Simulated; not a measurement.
# S on Ti(0001): change of the work function, part 3 of 5

Wanted: Δφ(θ) for S/Ti(0001), starting from the hcp site.

Plane-wave DFT, PBE, built-in PAW (the session's first sound run).

So far, work function, upper face (eV): step 2 (the clean slab) 4.37; step 3 (37 atoms, coverage 0.111 ML, cell 3x3) 4.50.

## Step 4: Adsorbate added, k-mesh 6×6×1, coverage 0.25 ML

System of this step: S/Ti(0001). The cell holds 17 atoms: 16 Ti and 1 S. Its edges and angles: a = 5.900 Å, b = 5.900 Å, c = 27.122 Å, α = 90.0°, β = 90.0°, γ = 60.0°. Vacuum lies along c.

Another coverage, to see how the dipoles act on each other as their distance changes.

input.yaml

```yaml
crystal:
  lattice:
    - [5.9, 0.0, 0.0]
    - [2.95, 5.1095498824, 0.0]
    - [0.0, 0.0, 27.121613407]
  atoms:
    - { symbol: Ti, position: [0.3333333333, 0.3333333333, 0.3318386655] }
    - { symbol: Ti, position: [0.0, 0.0, 0.4182015217] }
    - { symbol: Ti, position: [0.3333333333, 0.3333333333, 0.5070717441] }
    - { symbol: Ti, position: [0.0, 0.0, 0.5870328745] }
    - { symbol: Ti, position: [0.3333333333, 0.8333333333, 0.3318386655] }
    - { symbol: Ti, position: [0.0, 0.5, 0.4182015217] }
    - { symbol: Ti, position: [0.3333333333, 0.8333333333, 0.5070717441] }
    - { symbol: Ti, position: [0.0, 0.5, 0.5870328745] }
    - { symbol: Ti, position: [0.8333333333, 0.3333333333, 0.3318386655] }
    - { symbol: Ti, position: [0.5, 0.0, 0.4182015217] }
    - { symbol: Ti, position: [0.8333333333, 0.3333333333, 0.5070717441] }
    - { symbol: Ti, position: [0.5, 0.0, 0.5870328745] }
    - { symbol: Ti, position: [0.8333333333, 0.8333333333, 0.3318386655] }
    - { symbol: Ti, position: [0.5, 0.5, 0.4182015217] }
    - { symbol: Ti, position: [0.8333333333, 0.8333333333, 0.5070717441] }
    - { symbol: Ti, position: [0.5, 0.5, 0.5870328745] }
    - { symbol: S, position: [0.3333333333, 0.3333333333, 0.6681613345] }
kpoints:
  mp_grid: { grid: [6, 6, 1] }
hamiltonian:
  xc: pbe
scf:
  occupations: { method: fermi_dirac, width: 0.1 }
  convergence: { dr2_threshold: 1.0e-08 }
efield:
  axis: 3
  dipole_correction: true
  ramp_position: 0.97
  ramp_width: 0.06
relax:
  f_tol: 0.02
  max_steps: 60
  constraints: [{ sites: [0, 1, 4, 5, 8, 9, 12, 13] }]
output:
  bader: true
  dos: { projected: true, e_range: [-8, 4] }
  write_potential: true
  write_density: true
  volumetric_format: npy
  elf: true
```

The run is started by

```
> dft run input.yaml --threads 4 --pin off --max-ram 12288MiB --backend cpu --events-out ev --progress --plain --runs-dir out
```

Numbers of over 12 decimals in the logs are rounded to 6 here.

Output:

```text
[...]
Crystal: 17 atoms, lattice volume = 817.617 Å³
Basis set: ecut = 420 eV, 15883 PW (Γ), exchange–correlation on 80×80×384 points (8 copies of the dense FFT grid, shifted against one another)
Bands: 119, of which v1, the nominal top of the filled ones, is band 99 counted from 1 (98 counted from 0)
Symmetry: 6 space group operations
[...]
k-points: 7 of 36 (time reversal used)
[...]
SCF iter   1: F=—  HF=-40891.998672 eV  |F-HF|=—  |Δ(HF+E_count)|=         —  Δρ=6.55e-3  dr2=5.47e0  ethr=1.77e-3  p=-0.190 e·Å  D=-4.20e-2 V/Å  ΔV_dip=1.14 eV  dr2_dipole=2.20e0  V_vac-E_F(+/−)=5.17/4.03 eV  ⟨swp⟩=9.1  Hψ=3908  notcnv=0
[...]
SCF iter  10: F=-40891.912131 eV  HF=-40891.912131 eV  |F-HF|=1.33e-8  |Δ(HF+E_count)|=   8.05e-8  Δρ=6.48e-7  dr2=4.17e-9  ethr=5.05e-12  p=-0.163 e·Å  D=-3.61e-2 V/Å  ΔV_dip=0.98 eV  dr2_dipole=7.27e-10  V_vac-E_F(+/−)=5.39/4.41 eV  ⟨swp⟩=12.4  Hψ=6573  notcnv=0
SCF 1 converged in 10 iterations: F = -40891.912131 eV  dr2 = 4.17e-9
[...]
relax step   1: F+E_penalty+E_count = -40891.91213141 eV  Δ(F+E_penalty+E_count) = +0.000e0 eV  max|allowed force component| = 3.328e0 eV/Å  Δτ_max = 0.0000 Å  (10 SCF iters, accepted)
[...]
SCF iter   1: F=—  HF=-40892.767065 eV  |F-HF|=—  |Δ(HF+E_count)|=         —  Δρ=5.54e-3  dr2=1.00e0  ethr=4.50e-4  p=-0.163 e·Å  D=-3.61e-2 V/Å  ΔV_dip=0.98 eV  dr2_dipole=4.47e-3  V_vac-E_F(+/−)=5.39/4.41 eV  ⟨swp⟩=2.3  Hψ=2725  notcnv=0
[...]
eigensolver tolerance schedule calibrated: the retry pair's looser diagonalisation under-reported the residual by θ = 0.11 (0.13/decade); ethr = c·dr2/N_el runs at the constant in force after the calibration composes with the one it found (an armed cap, an earlier calibration), c = 5.8e-2
[...]
SCF iter   2: F=—  HF=-40892.711671 eV  |F-HF|=—  |Δ(HF+E_count)|=   5.54e-2  Δρ=2.81e-3  dr2=1.99e-1  ethr=2.93e-4  p=-0.086 e·Å  D=-1.91e-2 V/Å  ΔV_dip=0.52 eV  dr2_dipole=7.23e-3  V_vac-E_F(+/−)=4.93/4.41 eV  ⟨swp⟩=3.6  Hψ=1487  notcnv=0
[...]
SCF iter  10: F=-40892.684188 eV  HF=-40892.684188 eV  |F-HF|=4.24e-9  |Δ(HF+E_count)|=   8.45e-8  Δρ=6.36e-7  dr2=5.67e-9  ethr=2.93e-12  p=-0.097 e·Å  D=-2.14e-2 V/Å  ΔV_dip=0.58 eV  dr2_dipole=3.78e-11  V_vac-E_F(+/−)=4.99/4.41 eV  ⟨swp⟩=17.9  Hψ=7769  notcnv=0
SCF 2 converged in 10 iterations: F = -40892.684188 eV  dr2 = 5.67e-9
relax step   2: F+E_penalty+E_count = -40892.68418835 eV  Δ(F+E_penalty+E_count) = -7.721e-1 eV  max|allowed force component| = 2.074e0 eV/Å  Δτ_max = 0.1949 Å  (10 SCF iters, accepted)
[...]
SCF iter  10: F=-40892.948657 eV  HF=-40892.948657 eV  |F-HF|=8.89e-9  |Δ(HF+E_count)|=   2.93e-8  Δρ=4.23e-7  dr2=1.65e-9  ethr=1.00e-12  p=-0.040 e·Å  D=-8.88e-3 V/Å  ΔV_dip=0.24 eV  dr2_dipole=4.05e-12  V_vac-E_F(+/−)=4.65/4.41 eV  ⟨swp⟩=10.4  Hψ=6161  notcnv=0
SCF 3 converged in 10 iterations: F = -40892.948657 eV  dr2 = 1.65e-9
relax step   3: F+E_penalty+E_count = -40892.94865733 eV  Δ(F+E_penalty+E_count) = -2.645e-1 eV  max|allowed force component| = 3.252e-1 eV/Å  Δτ_max = 0.1949 Å  (10 SCF iters, accepted)
[...]
relax step   4: F+E_penalty+E_count = -40892.96857331 eV  Δ(F+E_penalty+E_count) = -1.992e-2 eV  max|allowed force component| = 6.621e-2 eV/Å  Δτ_max = 0.1166 Å  (10 SCF iters, accepted)
[...]
SCF iter   9: F=-40892.973790 eV  HF=-40892.973790 eV  |F-HF|=2.57e-9  |Δ(HF+E_count)|=   1.65e-8  Δρ=4.39e-7  dr2=4.68e-9  ethr=5.05e-12  p=-0.053 e·Å  D=-1.17e-2 V/Å  ΔV_dip=0.32 eV  dr2_dipole=8.91e-10  V_vac-E_F(+/−)=4.73/4.41 eV  ⟨swp⟩=11.6  Hψ=6041  notcnv=0
SCF 5 converged in 9 iterations: F = -40892.973790 eV  dr2 = 4.68e-9
relax step   5: F+E_penalty+E_count = -40892.97378962 eV  Δ(F+E_penalty+E_count) = -5.216e-3 eV  max|allowed force component| = 9.656e-3 eV/Å  Δτ_max = 0.0385 Å  (9 SCF iters, accepted)
[...]
SCF converged after 9 iterations
Free energy (F): -40892.973790 eV
[...]
Internal energy: -40891.995845 eV  (E = F + TS)
E sigma→0 (E₀):  -40892.484817 eV
Entropy (-TS):   -0.977945 eV (-57.526 meV/atom)
Fermi energy:    1.910026 eV
Dipole field:    D = -0.011719 V/Å  (p = -0.052951 e·Å, saw-weighted, corrected)
Work function:   Φ+ = 4.7309 eV   Φ− = 4.4130 eV
[...]
--- Forces (eV/Å), atoms counted from 1 ---
  atom   1  Ti    -0.00000000     0.00000000     0.59587968
  atom   2  Ti     0.00000000    -0.00000000    -0.74126705
  atom   3  Ti     0.00000000     0.00000000     0.00965617
  atom   4  Ti    -0.00000000    -0.00000000    -0.00851906
  atom   5  Ti    -0.01858901     0.01073237     0.58531065
  atom   6  Ti     0.01072048    -0.00618947    -0.53795581
  atom   7  Ti     0.00371623    -0.00214556     0.00742300
  atom   8  Ti     0.00785733    -0.00453643    -0.00569690
  atom   9  Ti     0.00000000    -0.02146474     0.58531065
  atom  10  Ti     0.00000000     0.01237894    -0.53795581
  atom  11  Ti     0.00000000     0.00429113     0.00742300
  atom  12  Ti     0.00000000     0.00907287    -0.00569690
  atom  13  Ti     0.01858901     0.01073237     0.58531065
  atom  14  Ti    -0.01072048    -0.00618947    -0.53795581
  atom  15  Ti    -0.00371623    -0.00214556     0.00742300
  atom  16  Ti    -0.00785733    -0.00453643    -0.00569690
  atom  17  S     -0.00000000    -0.00000000    -0.00301902
  max |Σ_I F_I| component: 2.65e-5 eV/Å
--- Band table (eV; the first three rows and the last of 7) ---
  k-point 0: bands = [... 95 lower, 2.0749, 2.0915, 2.1827, 2.3311, 2.4613, 2.4613, 2.5179, 2.5179, ... 16 higher]
  k-point 1: bands = [... 95 lower, 2.0431, 2.0630, 2.0895, 2.2288, 2.3121, 2.3323, 2.3596, 2.4329, ... 16 higher]
  k-point 2: bands = [... 95 lower, 1.8074, 1.8755, 1.8849, 1.9448, 2.0262, 2.0274, 2.0858, 2.1227, ... 16 higher]
  k-point 6: bands = [... 95 lower, 1.4174, 1.5300, 1.5730, 1.5753, 1.6204, 1.6250, 1.8361, 1.9429, ... 16 higher]
--- Relaxed structure (5 steps of the walk, 5 accepted, 0 SCFs on fresh bases) ---
  F+E_penalty+E_count = -40892.97378962 eV   max|allowed force component| = 9.656e-3 eV/Å
  atoms:
    - { symbol: Ti, position: [0.333333, 0.333333, 0.3318386655] }
    - { symbol: Ti, position: [1.632680918509386e-17, 1.632680918509386e-17, 0.418202] }
    - { symbol: Ti, position: [0.333333, 0.333333, 0.508074] }
    - { symbol: Ti, position: [1.6858106465142784e-17, 1.526421462499601e-17, 0.581624] }
    - { symbol: Ti, position: [0.333333, 0.833333, 0.3318386655] }
    - { symbol: Ti, position: [2.7755575615628914e-17, 0.500000, 0.418202] }
    - { symbol: Ti, position: [0.339747, 0.830127, 0.505633] }
    - { symbol: Ti, position: [-0.00156883, 0.500784, 0.590759] }
    - { symbol: Ti, position: [0.833333, 0.333333, 0.3318386655] }
    - { symbol: Ti, position: [0.5, 1.632680918509386e-17, 0.418202] }
    - { symbol: Ti, position: [0.830127, 0.339747, 0.505633] }
    - { symbol: Ti, position: [0.500784, -0.00156883, 0.590759] }
    - { symbol: Ti, position: [0.833333, 0.833333, 0.3318386655] }
    - { symbol: Ti, position: [0.500000, 0.500000, 0.418202] }
    - { symbol: Ti, position: [0.830127, 0.830127, 0.505633] }
    - { symbol: Ti, position: [0.500784, 0.500784, 0.590759] }
    - { symbol: S, position: [0.333333, 0.333333, 0.653311] }
--- Bader charges: 17 sites ---
  site symbol  charge [e]  shift [e] shared [e]
     0     Ti     -0.0568     0.0000    -0.0648
     1     Ti      0.0613     0.0000     0.0613
     2     Ti      0.1353     0.0000     0.1348
     3     Ti     -0.2776     0.0000    -0.2776
     4     Ti     -0.0566     0.0000    -0.0566
     5     Ti      0.0587     0.0000     0.0576
     6     Ti      0.0507     0.0000     0.0507
     7     Ti      0.3815     0.0002     0.3815
     8     Ti     -0.0566     0.0000    -0.0566
     9     Ti      0.0586     0.0000     0.0576
    10     Ti      0.0508     0.0000     0.0508
    11     Ti      0.3814     0.0002     0.3814
    12     Ti     -0.0566     0.0000    -0.0566
    13     Ti      0.0592     0.0000     0.0581
    14     Ti      0.0449     0.0000     0.0449
    15     Ti      0.3814     0.0002     0.3814
    16      S     -1.1479     0.0005    -1.1479
  maxima off the nuclei: 1, with 0.0118 electrons
  on the straight line to a nucleus their density falls by 2.3e-6 of itself; PAW files or a low cutoff
  can make one that falls by little (a run on other files and one at a higher cutoff tell): if they did, read the shared
  charge, to which what the maxima have on the atom's side is counted
  estimated error of the sums over rays = 5.8e-4 e
```

The job ended after 2.7 min (4 threads of Arm Neoverse V1, shared host; peak memory 2.4 GiB).

Step by step:

```tsv
step	energy less that of the first step (eV)	largest force component (eV/Å)
1	0.0000	3.3277
2	-0.7721	2.0736
3	-1.0365	0.3252
4	-1.0564	0.0662
5	-1.0617	0.0097
```

The run keeps the 6 symmetry operations that it works with, so distortions that break them were not tested.

The atoms that moved most (Å):

```tsv
atom	dx	dy	dz	length
S17	0.000	0.000	-0.403	0.403
Ti4	0.000	0.000	-0.147	0.147
Ti8	-0.007	0.004	0.101	0.101
Ti16	0.007	0.004	0.101	0.101
Ti12	0.000	-0.008	0.101	0.101
Ti15	-0.028	-0.016	-0.039	0.051
Ti7	0.028	-0.016	-0.039	0.051
Ti11	0.000	0.033	-0.039	0.051
```

The relaxed structure:

```cif
data_structure
_symmetry_space_group_name_H-M 'P 1'
_symmetry_Int_Tables_number 1
_cell_length_a 5.9000
_cell_length_b 5.9000
_cell_length_c 27.1216
_cell_angle_alpha 90.000
_cell_angle_beta 90.000
_cell_angle_gamma 60.000
_cell_volume 817.62
loop_
_atom_site_label
_atom_site_type_symbol
_atom_site_fract_x
_atom_site_fract_y
_atom_site_fract_z
_atom_site_occupancy
Ti1 Ti 0.33333 0.33333 0.33184 1
Ti2 Ti 0.00000 0.00000 0.41820 1
Ti3 Ti 0.33333 0.33333 0.50807 1
Ti4 Ti 0.00000 0.00000 0.58162 1
Ti5 Ti 0.33333 0.83333 0.33184 1
Ti6 Ti 0.00000 0.50000 0.41820 1
Ti7 Ti 0.33975 0.83013 0.50563 1
Ti8 Ti 0.99843 0.50078 0.59076 1
Ti9 Ti 0.83333 0.33333 0.33184 1
Ti10 Ti 0.50000 0.00000 0.41820 1
Ti11 Ti 0.83013 0.33975 0.50563 1
Ti12 Ti 0.50078 0.99843 0.59076 1
Ti13 Ti 0.83333 0.83333 0.33184 1
Ti14 Ti 0.50000 0.50000 0.41820 1
Ti15 Ti 0.83013 0.83013 0.50563 1
Ti16 Ti 0.50078 0.50078 0.59076 1
S17 S 0.33333 0.33333 0.65331 1
```

This step gave:

```
energy at zero smearing        : -40892.4848 eV
work function, upper face      : 4.731 eV
work function, lower face      : 4.413 eV
dipole along the normal        : -0.05295 e·Å
step between the vacuum levels : 0.3178 eV
```

The density of states has structure finer than the step of the table below, so its rows give means over 0.2 eV, whole bins alone (the curve runs from -8 to 0.75 eV). Peaks (eV: height): -1.17: 44.3, -0.96: 41.4, -0.81: 59.0, -0.63: 64.3, 0.03: 38.3, 0.15: 50.6, 0.30: 46.3.

Table of density of states by energy, zero at the Fermi level; means over each step:

```tsv
energy (eV)	density of states (states/eV a cell)
-6.0	0
-5.8	0.0277
-5.6	1.02
-5.4	1.10
-5.2	1.26
-5.0	1.25
-4.8	1.77
-4.6	3.69
-4.4	3.11
-4.2	3.82
-4.0	3.79
-3.8	9.06
-3.6	16.6
-3.4	4.06
-3.2	5.42
-3.0	4.25
-2.8	8.40
-2.6	8.01
-2.4	11.1
-2.2	16.9
-2.0	16.1
-1.8	22.0
-1.6	20.5
-1.4	17.6
-1.2	23.8
-1.0	21.8
-0.8	35.6
-0.6	26.2
-0.4	14.6
-0.2	23.0
0.0	29.7
0.2	36.0
0.4	38.7
0.6	31.2
```

Projected DOS per atom over height of the atomic layer and energy from the Fermi level. Layers: Ti4 Ti4 Ti4 Ti4 S from below.

Ten even steps from '0' (0.00 states/eV) to '9' (4.86 states/eV), each cell a mean:
```
53340
53340
42120
33330
32220
12220
22321
12210
01100
00001
00006
00019
00001
00000
00000
00000
00000
00000
00000
00000
00000
00000
```
Columns: height of the atomic layer (Å) from 9 to 17.7 (not evenly spaced); rows upwards: energy from the Fermi level (eV) from -7.96 to 0.745.

Valence density in the ca plane at fractional y = 0.333, with atoms of Ti and S within 0.2 Å of it. It is the smooth field of the valence electrons, not physical close to the nuclei.

Ten steps, logarithmic in the rise over the least value, from '0' (0.00 × 1e0 e/Å³) to '9' (9.57 × 1e0 e/Å³), each cell a mean:
```
66422222222256642222221000000000000000000000
99732222222479973222221000000000000000000000
99842222222489984222221000000000000000000000
98632222222479863222221000000000000000000000
65422222222246542222221000000000000000000000
22222233322222222223331110000000000000000000
22222234322222222234432221100000000000000000
33222233322222322223333333210000000000000000
66422222222246642222233455421000000000000000
99732222222379974222234545532000000000000000
99842222222489984222234534542000000000000000
98632222222368973222234555531000000000000000
65422222222245642222233444421000000000000000
22222233322222222223332333210000000000000000
22222234322222222234432111100000000000000000
33222233322222222223321100000000000000000000
```
Columns run along c (16.0 Å, from fractional 0.33 to 0.92 of the cell), rows up along a (5.9 Å). Atoms in or near the plane, at fractional coordinates: Ti at (0.33, 0.33), Ti at (0.51, 0.33), Ti at (0.33, 0.83), Ti at (0.51, 0.83), S at (0.65, 0.33).

ELF in the ca plane at fractional y = 0.333, with atoms of Ti and S within 0.2 Å of it. It is the smooth field of the valence electrons, not physical close to the nuclei.

Ten even steps from '0' (0.00) to '9' (0.91), each cell a mean:
```
55213322233135521332211100000000000000000000
45524665652264552466554320000000000000000000
12624787762361262478776421000000000000000000
55524655552255552465544310000000000000000000
44223321233124422332211100000000000000000000
11233112113321124312210112211000000000000000
23442123113532245312311356543100000000000000
11233112113311123311113788875310000000000000
55213322233125531332127889998531000000000000
45524765553265462354358734998631000000000000
12624887763262163365468602899741000000000000
55524655553155552354358856998631000000000000
44223321123124421331126899997521000000000000
11233112113321123312212688875310000000000000
23442123113532245312311245542100000000000000
11233112113311123312210011110000000000000000
```
Columns run along c (16.0 Å, from fractional 0.33 to 0.92 of the cell), rows up along a (5.9 Å). Atoms in or near the plane, at fractional coordinates: Ti at (0.33, 0.33), Ti at (0.51, 0.33), Ti at (0.33, 0.83), Ti at (0.51, 0.83), S at (0.65, 0.33).

Electrostatic potential energy in the ca plane at fractional y = 0.333, with atoms of Ti and S within 0.2 Å of it. With pseudopotentials it is smooth inside the atoms' cores, unlike the true potential.

Ten even steps from '0' (-36 eV) to '9' (7 eV), each cell a mean:
```
22578888888742257888788999999999999999999999
00268999998510016899889999999999999999999999
00158999998400015899999999999999999999999999
00268988898510026898889999999999999999999999
33688877888753358887778999999999999999999999
77888765688887788876568999999999999999999999
88998754678988889875468899999999999999999999
77888865688887788876578888999999999999999999
22578888888752247888787523689999999999999999
00268999998610015888886100179999999999999999
00158999998510004899985011069999999999999999
00268988898620016888886200279999999999999999
33688877888853357887778644699999999999999999
77888765688887788876568888999999999999999999
88998754678988889875467899999999999999999999
77888865688887788876568999999999999999999999
```
Columns run along c (16.0 Å, from fractional 0.33 to 0.92 of the cell; values clipped at the 3rd and 97th percentile), rows up along a (5.9 Å). Atoms in or near the plane, at fractional coordinates: Ti at (0.33, 0.33), Ti at (0.51, 0.33), Ti at (0.33, 0.83), Ti at (0.51, 0.83), S at (0.65, 0.33).

The relaxation took 5 steps and lowered the energy by 1.1 eV; the largest force on the free atoms ends at 0.0097 eV/Å.

By hand: a sheet of dipoles makes a step −p/(ε₀A) in the electron's potential. With e/ε₀ = 180.95 V·Å, p = -0.05295 e·Å and A = 30.15 Å², that is −180.95 × (-0.05295) / 30.15 = +0.318 eV, and the two vacuum levels of the run differ by +0.318 eV.

The covered face has 4.73 eV, +0.36 eV against the clean one; the bare back face has moved by -0.01 eV, a measure of how thin the slab is.

## Step 5: The covered slab, k-mesh 6×6×1, coverage 0.5 ML

System of this step: S/Ti(0001). The cell holds 18 atoms: 16 Ti and 2 S. Its edges and angles: a = 5.900 Å, b = 5.900 Å, c = 27.122 Å, α = 90.0°, β = 90.0°, γ = 60.0°. Vacuum lies along c.

Another coverage, to see how the dipoles act on each other as their distance changes.

Edit input.yaml of step 4 so:

```diff
@@ -23,2 +23,3 @@
     - { symbol: S, position: [0.3333333333, 0.3333333333, 0.6681613345] }
+    - { symbol: S, position: [0.8333333333, 0.3333333333, 0.6681613345] }
 kpoints:
@@ -45,2 +46 @@
   volumetric_format: npy
-  elf: true
```

Output:

```text
[...]
Crystal: 18 atoms, lattice volume = 817.617 Å³
Basis set: ecut = 420 eV, 15883 PW (Γ), exchange–correlation on 80×80×384 points (8 copies of the dense FFT grid, shifted against one another)
Bands: 123, of which v1, the nominal top of the filled ones, is band 102 counted from 1 (101 counted from 0)
Symmetry: 4 space group operations
[...]
7     Ti      0.7273     0.0004     0.7273
[...]
14     Ti      0.0676     0.0000     0.0357
    15     Ti      0.7273     0.0004     0.7273
    16      S     -0.9898     0.0006    -0.9898
    17      S     -0.9898     0.0006    -0.9898
  maxima off the nuclei: 2, with 0.1355 electrons
[...]
charge, to which what the maxima have on the atom's side is counted
  estimated error of the sums over rays = 6.9e-4 e
[key lines of the parts left out:]
SCF converged after 7 iterations
Free energy (F): -41797.358754 eV
Fermi energy:    1.996110 eV
Dipole field:    D = -0.027762 V/Å  (p = -0.125441 e·Å, saw-weighted, corrected)
Work function:   Φ+ = 5.1633 eV   Φ− = 4.4104 eV
```

Wall time 5.8 min (4 threads); peak memory 2.8 GiB; 23 min of CPU time.

The steps of the relaxation:

```tsv
step	energy less that of the first step (eV)	largest force component (eV/Å)
1	0.0000	2.6183
2	-1.4520	1.8375
3	-1.9058	0.6806
4	-1.9666	0.1296
5	-1.9754	0.0395
6	-1.9759	0.0268
7	-1.9761	0.0080
```

The run keeps the 4 symmetry operations that it works with, so distortions that break them were not tested.

The atoms that moved most (Å):

```tsv
atom	dx	dy	dz	length
S18	0.000	-0.098	-0.439	0.450
S17	0.000	-0.098	-0.439	0.450
Ti16	0.000	-0.075	0.104	0.129
Ti8	0.000	-0.075	0.104	0.129
Ti3	0.000	0.022	-0.048	0.053
Ti11	0.000	0.022	-0.048	0.053
Ti15	0.000	-0.015	-0.030	0.033
Ti7	0.000	-0.015	-0.030	0.033
```

The relaxed structure:

```xyz
18
Lattice="5.9000 0.0000 0.0000 2.9500 5.1095 0.0000 0.0000 0.0000 27.1216" Properties=species:S:1:pos:R:3
Ti    2.9500    1.7032    9.0000
Ti    0.0000    0.0000   11.3423
Ti    2.9500    1.7253   13.7049
Ti    0.0000    0.0271   15.9310
Ti    4.4250    4.2580    9.0000
Ti    1.4750    2.5548   11.3423
Ti    4.4250    4.2431   13.7227
Ti    1.4750    2.4796   16.0255
Ti    5.9000    1.7032    9.0000
Ti    2.9500    0.0000   11.3423
Ti    5.9000    1.7253   13.7049
Ti    2.9500    0.0271   15.9310
Ti    7.3750    4.2580    9.0000
Ti    4.4250    2.5548   11.3423
Ti    7.3750    4.2431   13.7227
Ti    4.4250    2.4796   16.0255
S     2.9500    1.6049   17.6827
S     5.9000    1.6049   17.6827
```

The density of states has structure finer than the step of the table below, so its rows give means over 0.2 eV, whole bins alone (the curve runs from -8 to 0.81 eV). Peaks (eV: height): -1.14: 38.2, -0.63: 37.8, -0.51: 49.0, -0.03: 35.1, 0.24: 45.4, 0.72: 45.2, 0.78: 73.2.

The density of states by energy, zero at the Fermi level; means over each step:

```tsv
energy (eV)	density of states (states/eV a cell)
-6.0	0
-5.8	0.0276
-5.6	1.03
-5.4	1.16
-5.2	2.05
-5.0	3.89
-4.8	3.66
-4.6	4.73
-4.4	5.11
-4.2	4.53
-4.0	7.47
-3.8	7.44
-3.6	10.6
-3.4	4.00
-3.2	11.2
-3.0	8.72
-2.8	10.8
-2.6	9.12
-2.4	9.13
-2.2	19.2
-2.0	13.8
-1.8	21.9
-1.6	17.7
-1.4	20.7
-1.2	24.1
-1.0	22.1
-0.8	25.9
-0.6	30.0
-0.4	23.1
-0.2	19.3
0.0	27.0
0.2	35.1
0.4	33.4
0.6	32.4
```

The relaxation took 7 steps and lowered the energy by 2.0 eV; the largest force on the free atoms ends at 0.0080 eV/Å.

The covered face has 5.16 eV, +0.79 eV against the clean one; the bare back face has moved by -0.01 eV, a measure of how thin the slab is.

(Part 3 of 5 ends here.)

[Logs are printed without paths, hosts, clocks, repeated set-up lines and the standing remarks that a program may print on its own settings, such as how far it seeks lower states.]

[Hosts, paths, dates, database ids (printed as entryN), source tags and the programs' standing remarks are cut or masked in the printed files.]

[Maps of the electrostatic potential energy from the program leave out the sawtooth potential of an applied field or a dipole correction, so their vacuum need not be flat; planar profiles and work functions include it.]

[The density of states shown here was stored with 400 of the rows of the run's finer table, so its peaks can read low, often by over a quarter, or be missed, and its means over a window can be off by a tenth or more.]
